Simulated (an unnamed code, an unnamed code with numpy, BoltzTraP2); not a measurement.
# Carriers in RbAgI2 (invented, CuAu-ordered zincblende type), part 4 of 4

Aim: where do the bands of RbAgI2 (invented, CuAu-ordered zincblende type) have their extrema, how heavy are electrons and holes, and what Seebeck coefficient follows?

unnamed code; DFT PBE, scalar-relativistic, plane waves, PAW.

So far. Step 9 (Curvature at the band edges): The refined gap is 2.171 eV, 21 meV under the value on the ground-state mesh, which misses an extremum. Spin–orbit coupling is left out, and with these heavy atoms it can move the edges and change the masses. Step 10 (Transport from the interpolated bands): The thermal density-of-states mass of electrons, 0.34 mₑ, agrees with 0.33 mₑ from the curvature and the valley count.

### 11. BoltzTraP2

BoltzTraP2 reads the same dense bands, as an independent check.

This step: DFT PBE, scalar-relativistic, plane waves, PAW; rigid bands, constant relaxation time (BoltzTraP2 26.3.1).

Started as:

```sh
$ btp2 -vv -n 2 interpolate -m 8 -e -0.11 -E 0.11 boltztrap.boltztrap
$ btp2 -vv -n 2 integrate interpolation.bt2 250:800:250
```

Numbers of over 12 decimals in the logs are rounded to 6 here.

Output:

```text
[... loader messages cut ...]
INFO    │ successfully loaded a VASP calculation
INFO    │ Fermi energy: 0.135189
INFO    │ Number of independent second-order linear response tensors: 2
INFO    │ Nvalence (before BANDANA) = 62.0
INFO    │ BANDANA output
INFO    │ 25 0.014741 0.045187 True
INFO    │ 26 0.029381 0.054431 True
INFO    │ 27 0.050552 0.072844 True
INFO    │ 28 0.059406 0.091324 True
INFO    │ 29 0.066333 0.093664 True
INFO    │ 30 0.068214 0.095121 True
INFO    │ 31 0.175255 0.278926 True
INFO    │ 32 0.239639 0.285441 True
INFO    │ Nvalence (after BANDANA chops off low and high lying bands) = 12.0
INFO    │ there are 140 irreducible k points in the input
INFO    │ 1120 irreducible k points have been requested
INFO    │ 16 unique rotations
INFO    │ 17920 total k points in the sphere
INFO    │ 1358 irreducible k points have been generated
INFO    │ the interpolation took 0.0862 s
INFO    │ about to save the results to <dir>
INFO    │ saving the results took 0.0532 s
INFO    │ successfully loaded a BT2 calculation
INFO    │ Fermi energy: 0.135189
INFO    │ sucessfully loaded interpolation.bt2
INFO    │ rebuilding the bands took 0.214 s
INFO    │ computing the DOS took 0.0728 s
INFO    │ smoothing the DOS took 0.000492 s
INFO    │ Temperatures: [250. 500. 750.]
INFO    │ Fermi level from DFT: 0.135189
INFO    │ Refined Fermi level: 0.135378
INFO    │ Intrinsic chemical potential for each T: [0.13537774 0.13537774 0.13537774]
INFO    │ Chemical potentials: [0.03672531 0.03712071 0.03751611 0.03791151 0.03830691 0.03870232
INFO    │  ...
INFO    │ computing the FD moments took 0.109 s
INFO    │ trace output file: interpolation.trace
INFO    │ conductivity/seebeck output file: interpolation.condtens
INFO    │ Hall coefficient output file: interpolation.halltens
INFO    │ JSON output file: interpolation.btj
```

It took 3.2 s on 2 threads of AMD EPYC 9R45, shared host; peak memory 0.92 GiB.

Resolved: 1.6 or more steps of the interpolation mesh to the thermal or Fermi wavevector, and some 400 points in the thermal shell; interpolated between the rows of .condtens and .halltens to the stated doping; y agrees with x. Transport, by row:

```
T (K)  doping (cm^-3, + holes)  mu - E_VBM (eV)  S x (uV/K)  S z (uV/K)  sigma/tau x (1/(Ω m s))  sigma/tau z (1/(Ω m s))  kappa_e/tau x (W/(m K s))  kappa_e/tau z (W/(m K s))  R_H xyz, B along z (cm³/C)  resolved by the mesh
  250                 -1.00e21            2.955       -13.7        -1.5                  5.06e19                  3.00e19                    3.28e14                    1.87e14                    -0.00546                   yes
  250                 -3.00e20            2.588       -23.8       -24.3                  2.11e19                  1.53e19                    1.19e14                    8.77e13                     -0.0197                    no
  250                 -1.00e20            2.387       -42.3       -42.6                  8.03e18                  5.85e18                    4.50e13                    3.48e13                     -0.0613                    no
  250                 -3.00e19            2.269         -84       -83.3                  2.64e18                  1.93e18                    1.38e13                    1.02e13                      -0.202                    no
  250                 -1.00e19            2.213      -152.3        -149                  9.00e17                  6.60e17                    4.50e12                    3.41e12                      -0.613                    no
  250                 -1.00e18            2.146      -335.7      -329.4                  9.02e16                  6.82e16                    4.10e11                    3.19e11                       -6.23                    no
  250                  1.00e18           0.1209       656.7       635.3                  1.74e16                  4.48e15                    7.76e10                    1.15e10                        6.58                   yes
  250                  1.00e19           0.0711       459.1       437.3                  1.73e17                  4.46e16                    7.76e11                    1.14e11                       0.657                   yes
  250                  3.00e19           0.0468       366.1       343.5                  5.13e17                  1.32e17                    2.32e12                    3.37e11                       0.218                   yes
  250                  1.00e20           0.0188         268       242.5                  1.64e18                  4.18e17                    7.59e12                    1.06e12                      0.0644                   yes
  250                  3.00e20          -0.0098       187.4       153.3                  4.44e18                  1.10e18                    2.17e13                    2.81e12                      0.0204                   yes
  250                  1.00e21          -0.0492       119.2        58.9                  1.17e19                  2.44e18                    6.33e13                    6.81e12                     0.00498                   yes
  500                 -1.00e21             2.95       -24.8        -3.4                  5.15e19                  2.98e19                    6.29e14                    3.30e14                     -0.0052                   yes
  500                 -3.00e20            2.583       -42.5       -40.4                  2.04e19                  1.48e19                    2.38e14                    1.71e14                     -0.0201                   yes
  500                 -1.00e20            2.379       -79.6       -79.7                  7.75e18                  5.76e18                    8.57e13                    6.28e13                     -0.0622                   yes
  500                 -3.00e19            2.253      -146.7      -147.9                  2.52e18                  1.85e18                    2.51e13                    1.85e13                      -0.206                    no
  500                 -1.00e19            2.181      -229.3      -229.3                  8.64e17                  6.34e17                    8.04e12                    6.01e12                      -0.616                   yes
  500                 -1.00e18             2.07      -421.9      -420.7                  8.73e16                  6.44e16                    7.83e11                    5.90e11                       -6.17                   yes
  500                  1.00e18           0.2925       776.2       707.2                  1.18e16                  2.09e15                    1.02e11                     7.61e9                           5                   yes
  500                  1.00e19           0.1931       578.1       508.8                  1.18e17                  2.08e16                    1.02e12                    7.63e10                       0.498                   yes
  500                  3.00e19           0.1455       483.9       414.3                  3.51e17                  6.19e16                    3.06e12                    2.28e11                       0.165                   yes
  500                  1.00e20           0.0926       381.8       310.8                  1.16e18                  2.01e17                    1.01e13                    7.55e11                      0.0484                   yes
  500                  3.00e20           0.0423       291.5         217                  3.37e18                  5.57e17                    2.97e13                    2.21e12                      0.0151                   yes
  500                  1.00e21          -0.0194       200.1         116                  1.04e19                  1.44e18                    9.35e13                    7.01e12                     0.00356                   yes
  750                 -1.00e21            2.941       -37.1        -6.5                  5.11e19                  2.87e19                    9.36e14                    4.40e14                    -0.00509                   yes
  750                 -3.00e20            2.574       -63.4       -58.7                  2.00e19                  1.45e19                    3.42e14                    2.34e14                     -0.0201                   yes
  750                 -1.00e20            2.365      -113.6      -112.4                  7.56e18                  5.59e18                    1.19e14                    8.53e13                     -0.0621                   yes
  750                 -3.00e19            2.225      -193.4      -193.6                  2.42e18                  1.78e18                    3.51e13                    2.54e13                      -0.207                   yes
  750                 -1.00e19            2.135      -280.3      -280.4                  8.25e17                  6.08e17                    1.15e13                    8.37e12                       -0.62                   yes
  750                 -1.00e18            1.977      -475.2        -475                  8.34e16                  6.14e16                    1.13e12                    8.31e11                        -6.2                   yes
  750                  1.00e18           0.4793       828.3       750.6                  1.03e16                  1.28e15                    1.12e11                     8.05e9                        3.33                   yes
  750                  1.00e19           0.3303         630       552.2                  1.03e17                  1.28e16                    1.13e12                    8.12e10                       0.332                   yes
  750                  3.00e19           0.2591       535.5       457.6                  3.09e17                  3.82e16                    3.37e12                    2.44e11                        0.11                   yes
  750                  1.00e20           0.1804       432.3       354.1                  1.02e18                  1.25e17                    1.12e13                    8.11e11                      0.0324                   yes
  750                  3.00e20           0.1068       339.1       260.1                  3.04e18                  3.57e17                    3.33e13                    2.43e12                      0.0102                   yes
  750                  1.00e21             0.02       239.6       159.1                  9.81e18                  1.01e18                    1.08e14                    8.08e12                     0.00248                   yes
```

### 12. Transport again, with the gap or the interpolation changed

Another number of star functions tests whether the interpolation has settled.

This step: DFT PBE, scalar-relativistic, plane waves, PAW (unnamed code with numpy post-processing).

This step gave:

```yaml
hole_density_of_states_mass_at_300_k: 6 m_e, all valleys
```

Mean of the diagonal. The Seebeck coefficient by n-type doping:

```
n-type doping (cm^-3)  300 K (μV/K)  600 K (μV/K)  900 K (μV/K)
               1.0e17          -551          -643          -698
               1.0e18          -354          -445          -500
               3.0e18          -262          -352          -406
               1.0e19             -          -252          -304
               3.0e19             -          -168          -216
               1.0e20         -48.7         -93.4          -131
               3.0e20         -25.4         -49.9         -73.5
               1.0e21         -10.7         -20.8         -32.7
```

Mean of the diagonal. Table of Seebeck coefficient by p-type doping:

```
p-type doping (cm^-3)  300 K (μV/K)  600 K (μV/K)  900 K (μV/K)
               1.0e17           877           975          1019
               1.0e18           678           777           821
               3.0e18           584           682           726
               1.0e19           480           578           622
               3.0e19           387           484           528
               1.0e20           286           381           424
               3.0e20           200           288           330
               1.0e21           117           191           229
```

Settings: bands on 12×12×8 points, 394 star functions (2 a point), sums on 50×50×33; no shift of the gap.

For p-type 1e18 cm⁻³ at 900 K the Seebeck coefficient goes from 821 to 821 µV/K.

### 13. Outcome

- gap: 2.171 eV, indirect
- valence-band maximum: Γ–M at 0.23
- conduction-band minimum: Γ
- electron masses (mₑ): 0.3, 0.3, 0.405
- hole masses (mₑ): 1.36, 1.39, 3.03
- hole valleys: 4
- Seebeck coefficient at 300 K, n-type 1e19 cm⁻³ (x, y, z): -169, -169, -169 µV/K
- Seebeck coefficient at 300 K, p-type 1e19 cm⁻³ (x, y, z): 492, 492, 458 µV/K

In words: RbAgI2 (invented, CuAu-ordered zincblende type) has an indirect gap of 2.17 eV at this level, from Γ–M at 0.23 to Γ, with conductivity masses of 0.33 mₑ (from the curvature) for electrons and 1.7 mₑ for holes. At 1e20 cm⁻³ and 300 K the power factor over τ is larger for holes, by a factor of 5.6; equal relaxation times are assumed, which favours heavy bands. Between 1e17 and 1e18 cm⁻³ the Seebeck coefficient of holes falls by 198 µV/K, the (k/e) ln 10 = 198 µV/K a decade of a non-degenerate gas. Semilocal functionals usually give gaps that are too small, and light masses that are too light along with them. Spin–orbit coupling is left out, which can shift and split bands of the heavier elements. The structure was built on a prototype and is not known to exist; its stability against other structures was not tested.

[Launcher and loader lines and one remark on files are left out of these logs.]

[Logs are printed without paths, hosts, clocks, repeated set-up lines and the standing remarks that a program may print on its own settings, such as how far it seeks lower states.]

[Hosts, paths, dates, database ids (printed as entryN), source tags and the programs' standing remarks are cut or masked in the printed files.]
